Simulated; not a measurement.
# Mo(110) / 5.0 Å vacuum / Mo(110): how fine must the k-mesh be?

How does the current of Mo(110) / 5.0 Å vacuum / Mo(110) move with the k-mesh?

Method: plane-wave DFT, PBE, PAW files; density and current solved under bias between two reservoirs (Landauer), atoms on ideal sites.

### 1. Starting point

The cell holds 22 atoms: 22 Mo. Its edges and angles: a = 2.725 Å, b = 2.725 Å, c = 63.505 Å, α = 90.0°, β = 90.0°, γ = 109.5°. It derives from Mo. Regions: left lead, 11 atoms (11 Mo); right lead, 11 atoms (11 Mo). Vacuum lies along c.

### 2. Transmission mesh of span 12 Å

This rung takes 4×4 points for the density and 6×6 for the transmission; the ladder names a rung by the width, 12 Å, that the transmission's count times the spacing of lattice rows has to reach. The coarsest rung comes first, to see how wrong a quick look can be.

input.yaml

```yaml
crystal:
  lattice:
    - [1.5735, -2.2252650404, 0.0]
    - [1.5735, 2.2252650404, 0.0]
    - [0.0, 0.0, 63.5053008079]
  atoms:
    - { symbol: Mo, position: [0.0, 0.0, 0.110227019] }
    - { symbol: Mo, position: [0.5, 0.5, 0.1452676379] }
    - { symbol: Mo, position: [0.0, 0.0, 0.1803082567] }
    - { symbol: Mo, position: [0.5, 0.5, 0.2153488756] }
    - { symbol: Mo, position: [0.0, 0.0, 0.2503894944] }
    - { symbol: Mo, position: [0.5, 0.5, 0.2854301133] }
    - { symbol: Mo, position: [0.0, 0.0, 0.3204707321] }
    - { symbol: Mo, position: [0.5, 0.5, 0.355511351] }
    - { symbol: Mo, position: [0.0, 0.0, 0.3905519698] }
    - { symbol: Mo, position: [0.5, 0.5, 0.4255925886] }
    - { symbol: Mo, position: [0.0, 0.0, 0.4606332075] }
    - { symbol: Mo, position: [0.0, 0.0, 0.5393667925] }
    - { symbol: Mo, position: [0.5, 0.5, 0.5744074114] }
    - { symbol: Mo, position: [0.0, 0.0, 0.6094480302] }
    - { symbol: Mo, position: [0.5, 0.5, 0.644488649] }
    - { symbol: Mo, position: [0.0, 0.0, 0.6795292679] }
    - { symbol: Mo, position: [0.5, 0.5, 0.7145698867] }
    - { symbol: Mo, position: [0.0, 0.0, 0.7496105056] }
    - { symbol: Mo, position: [0.5, 0.5, 0.7846511244] }
    - { symbol: Mo, position: [0.0, 0.0, 0.8196917433] }
    - { symbol: Mo, position: [0.5, 0.5, 0.8547323621] }
    - { symbol: Mo, position: [0.0, 0.0, 0.889772981] }
kpoints:
  mp_grid: { grid: [4, 4, 1] }
hamiltonian:
  xc: pbe
scf:
  occupations: { method: fermi_dirac, width: 0.1 }
  max_iter: 80
output:
  current_voltage:
    leads: [[4, 6], [15, 17]]
    bias: [0.5]
    kmesh: [6, 6]
    de: 0.036
    electrode_ends: [10, 11]
  write_potential: true
  write_density: true
  volumetric_format: npy
```

On the command line:

```console
dft run input.yaml --threads 4 --pin off --max-ram 15360MiB --backend cpu --events-out ev --progress --plain --runs-dir out
```

Numbers of over 12 decimals in the logs are rounded to 6 here.

Log:

```text
Engine: dft, aarch64-unknown-linux-gnu
Pseudopotentials: kind: paw
Pseudopotential: Mo, paw, valence charge 14, recommended cutoff 420 eV (normal), Mo.paw
Functional definition: PBE
  parameter kappa = 0.804
  parameter beta = 0.066725
  exchange = pbe_x(kappa = kappa, mu = beta*pi^2/3)
  correlation = pbe_c(beta = beta)
Crystal: 22 atoms, lattice volume = 444.722 Å³
Basis set: ecut = 420 eV, 8823 PW (Γ)
Bands: 185, of which v1, the nominal top of the filled ones, is band 154 counted from 1 (153 counted from 0)
Symmetry: 8 space group operations
Space group: Cmmm (ITA 65), of the structure as read, at distance tolerance 7.6e-5 Å
k-points: 7 of 16
Non-local potential: Mo, projectors of the file, l = 0: 3, l = 1: 2, l = 2: 2, l = 3: 1
PAW form: soft (Blöchl's): semilocal exchange-correlation on the pseudo side does not see the compensation charge
PAW one-centre angular grid: Mo, 590 points (default); XC on 64 Gauss nodes
Initial density: superposition of atomic densities (neutral atoms: chi_scale 0, normalization atom), corrected by the library's trained network
Initial wavefunctions: pseudopotential atomic-orbital guess
Functional: x = pbe(κ = 0.804, μ = 0.219515), c = pbe(β = 0.066725)
SCF iter   1: F=—  HF=-109027.138347 eV  |F-HF|=—  |Δ(HF+E_count)|=         —  Δρ=4.98e-3  dr2=9.97e-1  ethr=1.77e-3  ⟨swp⟩=11.0  Hψ=6005  notcnv=0  defer=1
preconditioner: auto → LDOS  [metal: Δε(μ)=0.095 eV  Ē_g=4.133 eV  σ=0.100 eV  W_gap=0.23  n_scr=110 (ndim 8)  ℏωp=20.2 eV  f_vac=0.193  D(μ)=9.84/eV (n_scr^D=40)  β→1.0]
SCF iter   2: F=—  HF=-109027.117385 eV  |F-HF|=—  |Δ(HF+E_count)|=   2.10e-2  Δρ=2.56e-3  dr2=2.73e-1  ethr=3.24e-4  ⟨swp⟩=2.4  Hψ=1873  notcnv=0  defer=2
SCF iter   3: F=—  HF=-109027.104505 eV  |F-HF|=—  |Δ(HF+E_count)|=   1.29e-2  Δρ=7.20e-4  dr2=1.18e-2  ethr=8.86e-5  ⟨swp⟩=2.1  Hψ=1666  notcnv=0
SCF iter   4: F=—  HF=-109027.103094 eV  |F-HF|=—  |Δ(HF+E_count)|=   1.41e-3  Δρ=2.68e-4  dr2=1.15e-3  ethr=3.84e-6  ⟨swp⟩=3.3  Hψ=2153  notcnv=0
SCF iter   5: F=—  HF=-109027.103044 eV  |F-HF|=—  |Δ(HF+E_count)|=   4.97e-5  Δρ=8.89e-5  dr2=1.08e-4  ethr=3.74e-7  ⟨swp⟩=3.1  Hψ=1910  notcnv=0
SCF iter   6: F=—  HF=-109027.103054 eV  |F-HF|=—  |Δ(HF+E_count)|=   9.55e-6  Δρ=3.36e-5  dr2=1.38e-5  ethr=3.50e-8  ⟨swp⟩=2.6  Hψ=1860  notcnv=0
SCF iter   7: F=—  HF=-109027.103979 eV  |F-HF|=—  |Δ(HF+E_count)|=   9.25e-4  Δρ=1.26e-5  dr2=1.70e-6  ethr=4.49e-9  ⟨swp⟩=2.7  Hψ=1730  notcnv=0
SCF iter   8: F=—  HF=-109027.103979 eV  |F-HF|=—  |Δ(HF+E_count)|=   3.89e-7  Δρ=4.05e-6  dr2=1.24e-7  ethr=5.52e-10  ⟨swp⟩=2.9  Hψ=2027  notcnv=0
SCF iter   9: F=-109027.103979 eV  HF=-109027.103979 eV  |F-HF|=3.96e-9  |Δ(HF+E_count)|=   5.56e-8  Δρ=1.44e-6  dr2=1.44e-8  ethr=3.25e-11  ⟨swp⟩=22.3  Hψ=3959  notcnv=0
SCF 1 converged in 9 iterations: F = -109027.103979 eV  dr2 = 1.44e-8
  greatest PAW one-centre occupation: 0.998 electrons in one spin orbital (limit 2), on the Mo atom at site 21 (counted from 0), in its partial waves of l = 0
bias +0 V, iteration  1: dr2 4.03e-2 eV, mean Fermi level 15.3442 eV
bias +0 V, iteration  2: dr2 7.07e-3 eV, mean Fermi level 15.3472 eV
bias +0 V, iteration  3: dr2 1.35e-3 eV, mean Fermi level 15.3462 eV
bias +0 V, iteration  4: dr2 1.94e-5 eV, mean Fermi level 15.3465 eV
bias +0 V, iteration  5: dr2 1.37e-6 eV, mean Fermi level 15.3466 eV
bias +0 V, iteration  6: dr2 4.69e-7 eV, mean Fermi level 15.3466 eV
bias +0 V, iteration  7: dr2 4.39e-8 eV, mean Fermi level 15.3466 eV
bias +0.5 V, iteration  1: dr2 1.25e2 eV, mean Fermi level 15.3018 eV
bias +0.5 V, iteration  2: dr2 1.25e1 eV, mean Fermi level 15.3352 eV
bias +0.5 V, iteration  3: dr2 6.41e-1 eV, mean Fermi level 15.3463 eV
bias +0.5 V, iteration  4: dr2 3.44e-2 eV, mean Fermi level 15.3465 eV
bias +0.5 V, iteration  5: dr2 8.81e-3 eV, mean Fermi level 15.3459 eV
bias +0.5 V, iteration  6: dr2 8.71e-4 eV, mean Fermi level 15.3461 eV
bias +0.5 V, iteration  7: dr2 1.26e-4 eV, mean Fermi level 15.3462 eV
bias +0.5 V, iteration  8: dr2 1.18e-5 eV, mean Fermi level 15.3463 eV
bias +0.5 V, iteration  9: dr2 1.65e-6 eV, mean Fermi level 15.3463 eV
bias +0.5 V, iteration 10: dr2 5.63e-7 eV, mean Fermi level 15.3464 eV
bias +0.5 V, iteration 11: dr2 1.56e-7 eV, mean Fermi level 15.3464 eV
bias +0.5 V, iteration 12: dr2 3.21e-8 eV, mean Fermi level 15.3464 eV
transmission: 57 of 533 steps passed
transmission: 107 of 533 steps passed
[...]
transmission: 533 of 533 steps passed
WARN: The output density's exchange-correlation potential varies sharply where the density is thin. Do not read a vacuum level from v_tot or v_xc, or from such a field of the output density. On a cell that repeats whose density bears no net charge and no dipole along the vacuum's axis use v_es (v_loc + v_h of the components); under efield.dipole_correction with no amplitude use v_es + v_field, which holds any externa [...]
SCF converged after 9 iterations
Free energy (F): -109027.103979 eV
Harris-Foulkes:  -109027.103979 eV  (|F-HF|=3.96e-9)
Internal energy: -109026.749917 eV  (E = F + TS)
E sigma→0 (E₀):  -109026.926948 eV
Entropy (-TS):   -0.354062 eV (-16.094 meV/atom)
Fermi energy:    15.346904 eV
--- Per-component energies (eV) ---
  E_band       = -2958.181893
  E_kinetic    = 9694.715208
  E_local      = -385833.061477  (includes V_loc(G=0)·N_el)
  E_nonlocal   = 3143.553784
  E_hartree    = 189118.272058
  E_xc         = -4032.498668
  E_vxc        = -5032.319369  (∫ρ·V_xc dr)
  E_paw        = -70428.327951  (= ΣΔE_a)
  E_vpaw       = -3167.584008  (= ΣTr[D̂ρ^β])
  E_aug_tail   = 0.000921  (compensation charges beyond the density's cutoff)
  E_ewald      = 149310.596207
  E_smearing   = -0.354062  (= −TS)
  E_closure    = -0.000000  (closes the sum)
  Σ components = -109027.103979   (vs F -109027.103979, Δ=0.00e0)
--- Band table (eV; the first three rows and the last of 7) ---
  k-point 0: bands = [... 150 lower, 14.4727, 14.6636, 14.6638, 14.7028, 15.0846, 15.1879, 15.1882, 15.3728, ... 27 higher]
  k-point 1: bands = [... 150 lower, 14.0033, 14.1689, 14.1689, 14.3272, 15.6443, 15.8410, 15.8410, 16.0030, ... 27 higher]
  k-point 2: bands = [... 150 lower, 16.6924, 16.6925, 16.7010, 16.7011, 16.7552, 16.7794, 16.7920, 16.7923, ... 27 higher]
  k-point 6: bands = [... 150 lower, 16.1257, 16.1265, 16.3450, 16.3820, 16.5892, 16.5933, 16.6012, 16.6043, ... 27 higher]
--- Current–voltage curve ---
  leads      : [4, 6] from 7.00 to 29.25 and [15, 17] from 34.25 to 56.51 Å, reservoirs outside 21.16 and 42.34
  electrodes : end at 29.25 and 34.25 Å
  density    : 333 bands, filled at a thermal energy of 1.000e-1 eV; current at 300 K
  bias (V)   current (A)   every other point   every other energy   edges, levels   drop (V)   electrons moved   misfit (meV)   iterations
        +0      0.0000e0            0.0000e0             0.0000e0        0.0000e0     +0.000            0.00e0           38.2   7
      +0.5     6.9947e-6           4.6458e-6            6.9679e-6       6.9159e-8     +0.445           6.52e-3           56.4   12
  At 0 V the conductance is 2.0077e-5 S, 2.8669e14 S/m².
```

Elapsed: 3.5 min, on 4 threads of Arm Neoverse V1, shared host; peak memory 4 GiB.

Reading the cycles: dr2 is the Hartree energy of the density residual (eV), the measure of convergence; HF is the Harris–Foulkes estimate of the energy, which meets the free energy F at convergence.

The run finished; it serves as a test, and its numbers are not taken as the result.

### 3. Transmission mesh of span 25 Å

This rung takes 8×8 points for the density and 10×10 for the transmission; the ladder names a rung by the width, 25 Å, that the transmission's count times the spacing of lattice rows has to reach.

Edit input.yaml of step 2 so:

```diff
@@ -29,3 +29,3 @@
 kpoints:
-  mp_grid: { grid: [4, 4, 1] }
+  mp_grid: { grid: [8, 8, 1] }
 hamiltonian:
@@ -39,3 +39,3 @@
     bias: [0.5]
-    kmesh: [6, 6]
+    kmesh: [10, 10]
     de: 0.036
```

Log:

```text
[...]
Crystal: 22 atoms, lattice volume = 444.722 Å³
Basis set: ecut = 420 eV, 8823 PW (Γ)
Bands: 185, of which v1, the nominal top of the filled ones, is band 154 counted from 1 (153 counted from 0)
Symmetry: 8 space group operations
[...]
k-points: 21 of 64
[...]
SCF iter   1: F=—  HF=-109027.704501 eV  |F-HF|=—  |Δ(HF+E_count)|=         —  Δρ=4.41e-3  dr2=9.38e-1  ethr=1.77e-3  ⟨swp⟩=8.9  Hψ=17424  notcnv=0  defer=1
[...]
SCF iter   8: F=-109027.688238 eV  HF=-109027.688238 eV  |F-HF|=3.36e-8  |Δ(HF+E_count)|=   3.82e-8  Δρ=2.56e-6  dr2=7.06e-8  ethr=3.25e-11  ⟨swp⟩=10.2  Hψ=12020  notcnv=0
SCF 1 converged in 8 iterations: F = -109027.688238 eV  dr2 = 7.06e-8
[...]
bias +0 V, iteration  1: dr2 1.65e-2 eV, mean Fermi level 15.3121 eV
bias +0 V, iteration  2: dr2 1.04e-3 eV, mean Fermi level 15.3133 eV
bias +0 V, iteration  3: dr2 1.43e-4 eV, mean Fermi level 15.3140 eV
bias +0 V, iteration  4: dr2 2.64e-6 eV, mean Fermi level 15.3142 eV
bias +0 V, iteration  5: dr2 3.23e-7 eV, mean Fermi level 15.3143 eV
bias +0 V, iteration  6: dr2 5.12e-8 eV, mean Fermi level 15.3143 eV
bias +0.5 V, iteration  1: dr2 2.56e2 eV, mean Fermi level 15.2885 eV
bias +0.5 V, iteration  2: dr2 4.14e1 eV, mean Fermi level 15.3131 eV
bias +0.5 V, iteration  3: dr2 3.46e0 eV, mean Fermi level 15.3179 eV
bias +0.5 V, iteration  4: dr2 3.08e-2 eV, mean Fermi level 15.3182 eV
bias +0.5 V, iteration  5: dr2 1.81e-3 eV, mean Fermi level 15.3179 eV
bias +0.5 V, iteration  6: dr2 4.00e-4 eV, mean Fermi level 15.3179 eV
bias +0.5 V, iteration  7: dr2 7.51e-5 eV, mean Fermi level 15.3178 eV
bias +0.5 V, iteration  8: dr2 6.13e-6 eV, mean Fermi level 15.3178 eV
bias +0.5 V, iteration  9: dr2 9.06e-7 eV, mean Fermi level 15.3178 eV
bias +0.5 V, iteration 10: dr2 1.06e-7 eV, mean Fermi level 15.3178 eV
bias +0.5 V, iteration 11: dr2 8.14e-9 eV, mean Fermi level 15.3178 eV
transmission: 139 of 1271 steps passed
transmission: 262 of 1271 steps passed
[...]
transmission: 1271 of 1271 steps passed
[...]
SCF converged after 8 iterations
Free energy (F): -109027.688238 eV
[...]
Internal energy: -109027.126578 eV  (E = F + TS)
E sigma→0 (E₀):  -109027.407408 eV
Entropy (-TS):   -0.561660 eV (-25.530 meV/atom)
Fermi energy:    15.312494 eV
[...]
--- Band table (eV; the first three rows and the last of 21) ---
  k-point 0: bands = [... 150 lower, 14.4551, 14.6513, 14.6515, 14.6875, 15.0655, 15.1706, 15.1709, 15.3595, ... 27 higher]
  k-point 1: bands = [... 150 lower, 14.4369, 14.5342, 14.6936, 14.7493, 14.8131, 14.9461, 15.0928, 15.1886, ... 27 higher]
  k-point 2: bands = [... 150 lower, 13.8786, 14.0432, 14.0433, 14.1850, 15.5726, 15.7875, 15.7876, 15.9597, ... 27 higher]
  k-point 20: bands = [... 150 lower, 16.1111, 16.1120, 16.3147, 16.3525, 16.5606, 16.5647, 16.5817, 16.5846, ... 27 higher]
--- Current–voltage curve ---
[...]
electrodes : end at 29.25 and 34.25 Å
  density    : 355 bands, filled at a thermal energy of 1.000e-1 eV; current at 300 K
[...]
At 0 V the conductance is 1.5988e-5 S, 2.2831e14 S/m².
```

Wall time 10 min (4 threads); peak memory 5.9 GiB.

The run finished; it serves as a test, and its numbers are not taken as the result.

### 4. Transmission mesh of span 50 Å

This rung takes 8×8 points for the density and 20×20 for the transmission; the ladder names a rung by the width, 50 Å, that the transmission's count times the spacing of lattice rows has to reach.

Edit input.yaml of step 3 so:

```diff
@@ -39,3 +39,3 @@
     bias: [0.5]
-    kmesh: [10, 10]
+    kmesh: [20, 20]
     de: 0.036
```

Log:

```text
[...]
Crystal: 22 atoms, lattice volume = 444.722 Å³
Basis set: ecut = 420 eV, 8823 PW (Γ)
Bands: 185, of which v1, the nominal top of the filled ones, is band 154 counted from 1 (153 counted from 0)
Symmetry: 8 space group operations
[...]
k-points: 21 of 64
[...]
SCF iter   1: F=—  HF=-109027.704501 eV  |F-HF|=—  |Δ(HF+E_count)|=         —  Δρ=4.41e-3  dr2=9.38e-1  ethr=1.77e-3  ⟨swp⟩=8.9  Hψ=17424  notcnv=0  defer=1
[...]
SCF iter   8: F=-109027.688238 eV  HF=-109027.688238 eV  |F-HF|=3.36e-8  |Δ(HF+E_count)|=   3.82e-8  Δρ=2.56e-6  dr2=7.06e-8  ethr=3.25e-11  ⟨swp⟩=10.2  Hψ=12020  notcnv=0
SCF 1 converged in 8 iterations: F = -109027.688238 eV  dr2 = 7.06e-8
[...]
bias +0 V, iteration  1: dr2 1.65e-2 eV, mean Fermi level 15.3121 eV
bias +0 V, iteration  2: dr2 1.04e-3 eV, mean Fermi level 15.3133 eV
bias +0 V, iteration  3: dr2 1.43e-4 eV, mean Fermi level 15.3140 eV
bias +0 V, iteration  4: dr2 2.64e-6 eV, mean Fermi level 15.3142 eV
bias +0 V, iteration  5: dr2 3.23e-7 eV, mean Fermi level 15.3143 eV
bias +0 V, iteration  6: dr2 5.12e-8 eV, mean Fermi level 15.3143 eV
bias +0.5 V, iteration  1: dr2 2.56e2 eV, mean Fermi level 15.2885 eV
bias +0.5 V, iteration  2: dr2 4.14e1 eV, mean Fermi level 15.3131 eV
bias +0.5 V, iteration  3: dr2 3.46e0 eV, mean Fermi level 15.3179 eV
bias +0.5 V, iteration  4: dr2 3.08e-2 eV, mean Fermi level 15.3182 eV
bias +0.5 V, iteration  5: dr2 1.81e-3 eV, mean Fermi level 15.3179 eV
bias +0.5 V, iteration  6: dr2 4.00e-4 eV, mean Fermi level 15.3179 eV
bias +0.5 V, iteration  7: dr2 7.51e-5 eV, mean Fermi level 15.3178 eV
bias +0.5 V, iteration  8: dr2 6.13e-6 eV, mean Fermi level 15.3178 eV
bias +0.5 V, iteration  9: dr2 9.06e-7 eV, mean Fermi level 15.3178 eV
bias +0.5 V, iteration 10: dr2 1.06e-7 eV, mean Fermi level 15.3178 eV
bias +0.5 V, iteration 11: dr2 8.14e-9 eV, mean Fermi level 15.3178 eV
transmission: 467 of 4551 steps passed
transmission: 918 of 4551 steps passed
[...]
transmission: 4551 of 4551 steps passed
[...]
SCF converged after 8 iterations
Free energy (F): -109027.688238 eV
[...]
Internal energy: -109027.126578 eV  (E = F + TS)
E sigma→0 (E₀):  -109027.407408 eV
Entropy (-TS):   -0.561660 eV (-25.530 meV/atom)
Fermi energy:    15.312494 eV
[...]
--- Band table (eV; the first three rows and the last of 21) ---
  k-point 0: bands = [... 150 lower, 14.4551, 14.6513, 14.6515, 14.6875, 15.0655, 15.1706, 15.1709, 15.3595, ... 27 higher]
  k-point 1: bands = [... 150 lower, 14.4369, 14.5342, 14.6936, 14.7493, 14.8131, 14.9461, 15.0928, 15.1886, ... 27 higher]
  k-point 2: bands = [... 150 lower, 13.8786, 14.0432, 14.0433, 14.1850, 15.5726, 15.7875, 15.7876, 15.9597, ... 27 higher]
  k-point 20: bands = [... 150 lower, 16.1111, 16.1120, 16.3147, 16.3525, 16.5606, 16.5647, 16.5817, 16.5846, ... 27 higher]
--- Current–voltage curve ---
[...]
electrodes : end at 29.25 and 34.25 Å
  density    : 355 bands, filled at a thermal energy of 1.000e-1 eV; current at 300 K
[...]
At 0 V the conductance is 1.5410e-5 S, 2.2005e14 S/m².
```

It took 14 min on 4 threads; peak memory 5.9 GiB; 48 min of CPU time.

This step gave:

- free energy: -109027.6882 eV
- energy at zero smearing: -109027.4074 eV
- Fermi energy: 15.31 eV
- conductance at 0 V: 2.20e14 S/m²
- conductance at 0 V per cell: 0.1989 G₀
- current at 0.5 V: 5.61e-6 A
- voltage drop at 0.5 V: 0.4335 V
- cell area: 7.003 Å²
- I/V at the lowest positive bias, per cell: 0.1449 G₀

Cell area 7.003 Å². Current through one cell, I against bias:

| bias (V) | current through one cell, I (μA) |
| --- | --- |
| 0.000 | 0 |
| 0.500 | 5.61 |

Curves for up to five of the biases; the window between the two Fermi levels is ±V/2. Table of transmission per spin, zone mean by energy, zero at the mean Fermi level; read off at these points:

| energy (eV) | 0 V | 0.5 V |
| --- | --- | --- |
| -0.540 | - | 0.0874 |
| -0.504 | - | 0.103 |
| -0.468 | - | 0.103 |
| -0.432 | - | 0.109 |
| -0.396 | - | 0.110 |
| -0.360 | - | 0.119 |
| -0.324 | - | 0.119 |
| -0.288 | 0.139 | 0.125 |
| -0.252 | 0.135 | 0.126 |
| -0.216 | 0.143 | 0.127 |
| -0.180 | 0.151 | 0.124 |
| -0.144 | 0.152 | 0.123 |
| -0.108 | 0.156 | 0.138 |
| -0.072 | 0.173 | 0.140 |
| -0.036 | 0.185 | 0.139 |
| 0.000 | 0.200 | 0.141 |
| 0.036 | 0.219 | 0.151 |
| 0.072 | 0.211 | 0.150 |
| 0.108 | 0.204 | 0.149 |
| 0.144 | 0.208 | 0.158 |
| 0.180 | 0.208 | 0.174 |
| 0.216 | 0.209 | 0.176 |
| 0.252 | 0.219 | 0.179 |
| 0.288 | 0.234 | 0.181 |
| 0.324 | - | 0.185 |
| 0.360 | - | 0.194 |
| 0.396 | - | 0.197 |
| 0.432 | - | 0.191 |
| 0.468 | - | 0.199 |
| 0.504 | - | 0.199 |
| 0.540 | - | 0.189 |

Table of open channels of the leads at 0 V, zone mean by energy, zero at the Fermi level:

| energy (eV) | channels left | channels right |
| --- | --- | --- |
| -0.288 | 1.06 | 1.06 |
| -0.252 | 1 | 1 |
| -0.216 | 0.99 | 0.99 |
| -0.180 | 1.01 | 1.01 |
| -0.144 | 0.99 | 0.99 |
| -0.108 | 1.01 | 1.01 |
| -0.072 | 1.05 | 1.05 |
| -0.036 | 1.07 | 1.07 |
| 0.000 | 1.1 | 1.1 |
| 0.036 | 1.08 | 1.08 |
| 0.072 | 1.06 | 1.06 |
| 0.108 | 1.07 | 1.07 |
| 0.144 | 1.14 | 1.14 |
| 0.180 | 1.16 | 1.16 |
| 0.216 | 1.16 | 1.16 |
| 0.252 | 1.23 | 1.23 |
| 0.288 | 1.26 | 1.26 |

Hartree potential energy less that at 0 V, planar mean, 0.5 V against z:

| z (Å) | Hartree potential energy less that at 0 V, planar mean, 0.5 V (eV) |
| --- | --- |
| 2.5 | 0.128 |
| 5.0 | 0.242 |
| 7.5 | 0.253 |
| 10.0 | 0.253 |
| 12.5 | 0.249 |
| 15.0 | 0.242 |
| 17.5 | 0.234 |
| 20.0 | 0.225 |
| 22.5 | 0.221 |
| 25.0 | 0.209 |
| 27.5 | 0.183 |
| 30.0 | 0.188 |
| 32.5 | -0.128 |
| 35.0 | -0.195 |
| 37.5 | -0.194 |
| 40.0 | -0.204 |
| 42.5 | -0.215 |
| 45.0 | -0.224 |
| 47.5 | -0.233 |
| 50.0 | -0.240 |
| 52.5 | -0.244 |
| 55.0 | -0.246 |
| 57.5 | -0.250 |
| 60.0 | -0.173 |
| 62.5 | -0.0486 |

The biased cycles converged, and the potential of a lead differs from one period to the next by at most 99 meV, more than the few hundredths of an eV wanted.

[end of part 1 of 2]

[Logs are printed without paths, hosts, clocks, repeated set-up lines and the standing remarks that a program may print on its own settings, such as how far it seeks lower states.]

[Hosts, paths, dates, database ids (printed as entryN), source tags and the programs' standing remarks are cut or masked in the printed files.]
